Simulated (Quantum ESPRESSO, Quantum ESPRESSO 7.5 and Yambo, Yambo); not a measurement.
## HfS2 (1T monolayer): G0W0 with Yambo, start to end

Aim: the G0W0 gap of HfS2 (1T monolayer) on PBE, step by step.

Calculated with Quantum ESPRESSO 7.5 and Yambo 5.3.0; PBE and many-body steps on it, plane waves.

Most raw output is cut from this account.

## 1. The structure

The cell holds 3 atoms: 1 Hf and 2 S. Cell: a = 3.654 Å, b = 3.654 Å, c = 16.000 Å, α = 90.0°, β = 90.0°, γ = 120.0°. Vacuum lies along c.

The structure was relaxed with PBE. The runs that relaxed it are not among those shown. Spin-orbit coupling is left out unless a step names it.

## 2. Ground state

This step: Quantum ESPRESSO 7.5; DFT, PBE, plane waves, norm-conserving pseudopotentials.

The ground-state density comes first.

Input file pw.in:

```
&control
  calculation = 'scf'
  prefix = 'x'
  outdir = 'o'
  pseudo_dir = 'pseudo'
/
&system
  ibrav = 0
  nat = 3
  ntyp = 2
  ecutwfc = 50.0
  nbnd = 17
  force_symmorphic = .true.
/
&electrons
  conv_thr = 1e-10
  electron_maxstep = 80
  mixing_beta = 0.5
/
ATOMIC_SPECIES
  Hf 178.49 Hf.upf
  S 32.06 S.upf
CELL_PARAMETERS angstrom
  3.6538073957 0.0000000001 0.0000000000
  -1.8269036979 3.1642900252 0.0000000000
  0.0000000000 0.0000000000 16.0000000000
ATOMIC_POSITIONS crystal
  Hf 0.0000000000 0.0000000000 0.5000000000
  S 0.3333333333 0.6666666667 0.5901837923
  S 0.6666666667 0.3333333333 0.4098162077
K_POINTS automatic
  9 9 1 0 0 0
```

Launch:

```bash
> OMP_NUM_THREADS=1 mpirun -n 8 pw.x -nk 8 -in pw.in > pw.out
```

Wall time 12 s (8 MPI ranks of AMD EPYC 7R43, shared host); peak memory 0.74 GiB; 90 s of CPU time.

Numbers from this step:

* total energy: -2140.4697 eV
* gap: 1.365 eV
* k of the valence top: 0, 0, 0
* k of the conduction bottom: 0, 0.4444, 0
* least direct gap: 2.103 eV

The gap is indirect, with the least direct gap 0.74 eV higher.

## 3. Empty states on the mesh, 6×6×1 mesh, 98 bands

The sums over transitions need many empty states on a uniform mesh; this step solves for them.

Edit pw.in of step 2 so:

```diff
@@ -1,3 +1,3 @@
 &control
-  calculation = 'scf'
+  calculation = 'nscf'
   prefix = 'x'
@@ -11,3 +11,3 @@
   ecutwfc = 50.0
-  nbnd = 17
+  nbnd = 98
   force_symmorphic = .true.
@@ -15,5 +15,6 @@
 &electrons
-  conv_thr = 1e-10
+  conv_thr = 1e-9
   electron_maxstep = 80
-  mixing_beta = 0.5
+  diago_full_acc = .true.
+  diago_thr_init = 5e-6
 /
@@ -31,2 +32,2 @@
 K_POINTS automatic
-  9 9 1 0 0 0
+  6 6 1 0 0 0
```

Launch:

```bash
> OMP_NUM_THREADS=1 mpirun -n 8 pw.x -nk 4 -in pw.in > pw.out
```

Elapsed: 9.1 s, on 8 MPI ranks; peak memory 0.72 GiB; 70 s of CPU time.

This step gave:

```
gap                                                           : 1.346 eV
k of the valence top                                          : 0, 0, 0
k of the conduction bottom                                    : 0, -0.5, 0
least direct gap                                              : 2.103 eV
k points computed                                             : 7
lowest point of the top converged band, above the valence top : 33.53 eV
```

On this mesh the gap is 1.346 eV.

## 4. Conversion and set-up

This step: Yambo 5.3.0; conversion and set-up on PBE, plane waves, norm-conserving pseudopotentials.

The states are converted to the many-body program's format and the q mesh is built.

Launch:

```bash
> (cd o/x.save; p2y > p2y.log; mv SAVE ../..); yambo > setup.log
```

## 5. Screening and self-energy, 6×6×1 mesh, 98 bands, screening to 108.8 eV

Now the one-shot GW correction: screening in the RPA, then the self-energy of the levels asked for.

This step: G0W0 on PBE, plane waves, norm-conserving pseudopotentials.

Input file gw1.in:

```
HF_and_locXC
gw0
dyson
ppa
em1d
rim_cut
rim_w
RandQpts= 3000000
RandGvec= 100 RL
CUTGeo= "slab z"
RandGvecW= 9 RL
EXXRLvcs= 50 Ry
VXCRLvcs= 200 Ry
Chimod= "HARTREE"
% BndsRnXp
 1 | 98 |
%
NGsBlkXp= 8 Ry
% LongDrXp
 1 | 1 | 0 |
%
% GbndRnge
 1 | 98 |
%
DysSolver= "n"
ExtendOut
PPAPntXp= 27.21138 eV
% QPkrange
 1 | 1 | 11 | 14 |
 4 | 4 | 11 | 14 |
%
```

Launch:

```bash
> OMP_NUM_THREADS=2 mpirun -n 4 yambo -F gw1.in -J gw1 -C gw1 > gw1.log
```

Numbers from this step:

```yaml
g0w0_gap_on_the_points_computed: 2.996 eV
starting_gap_on_the_mesh: 1.346 eV
k_of_the_valence_top: 0, 0, 0
k_of_the_conduction_bottom: 0, -0.5, 0
least_direct_g0w0_gap_on_the_computed_points: 4.009 eV
z_at_the_valence_top: 0.7593
z_at_the_conduction_bottom: 0.7746
```

The gap on the mesh goes from 1.35 eV to 3.00 eV, a correction of +1.65 eV.

Limits: finite bands, cutoff and mesh; no spin-orbit coupling. v1 is the top filled band, c1 the lowest empty one. The levels before and after the correction (eV, zero at the valence-band top of each column):

```tsv
	conduction bottom	valence top
Kohn-Sham	1.35	0.00
G0W0	3.00	0.00
```

```tsv
	level	energy (eV)
Kohn-Sham	Γ v2-v1	0.000
Kohn-Sham	Γ c1-c2	2.103
Kohn-Sham	(0 -0.5 0) v2	-1.228
Kohn-Sham	(0 -0.5 0) v1	-1.046
Kohn-Sham	(0 -0.5 0) c1	1.346
Kohn-Sham	(0 -0.5 0) c2	4.109
G0W0	Γ v2-v1	0.000
G0W0	Γ c1-c2	4.009
G0W0	(0 -0.5 0) v2	-1.419
G0W0	(0 -0.5 0) v1	-1.165
G0W0	(0 -0.5 0) c1	2.996
G0W0	(0 -0.5 0) c2	6.287
```

## 6. Where the time went

Times are wall times on the hardware named with each run, good to a factor of about two.

```tsv
step	time	memory (GiB)
ground state	12 s	0.74
empty states on the mesh	9.1 s	0.72
```

## 7. What came out

```
PBE gap              : 1.37 eV, indirect
G0W0 gap on the mesh : 3.00 eV
GW settings          : 6×6×1 mesh, 98 bands, screening to 108.8 eV, Godby-Needs plasmon pole
known limits         : not at the basis limit; no spin-orbit coupling
```

**Reading.** G0W0 moves the gap on the mesh from 1.35 eV to 3.00 eV (+1.65 eV), with Z of 0.76 and 0.77 at the edges. Only 2 of the mesh's irreducible points were corrected, so a valley elsewhere could overtake. The dearest step here is «screening and self-energy». Bands and cutoff are finite, so the gap is not at the basis limit. The miss can reach some tenths of an eV and take either sign; the mesh is an error of its own. In the G0W0 run levels were corrected at 2 k points alone, so a gap called «on the mesh» is the least over those, and an edge elsewhere would be missed. The many-body steps are scalar-relativistic: spin-orbit coupling is not in them.

[Paths, hosts, dates, memory and timing lines, banners, echoed tables and standing remarks are left out of the program output.]

[Logs are printed without paths, hosts, clocks, repeated set-up lines and the standing remarks that a program may print on its own settings, such as how far it seeks lower states.]

[Runs of the session that timed out or met a known fault of the program may be left out.]

[Hosts, paths, dates, database ids (printed as entryN), source tags and the programs' standing remarks are cut or masked in the printed files.]
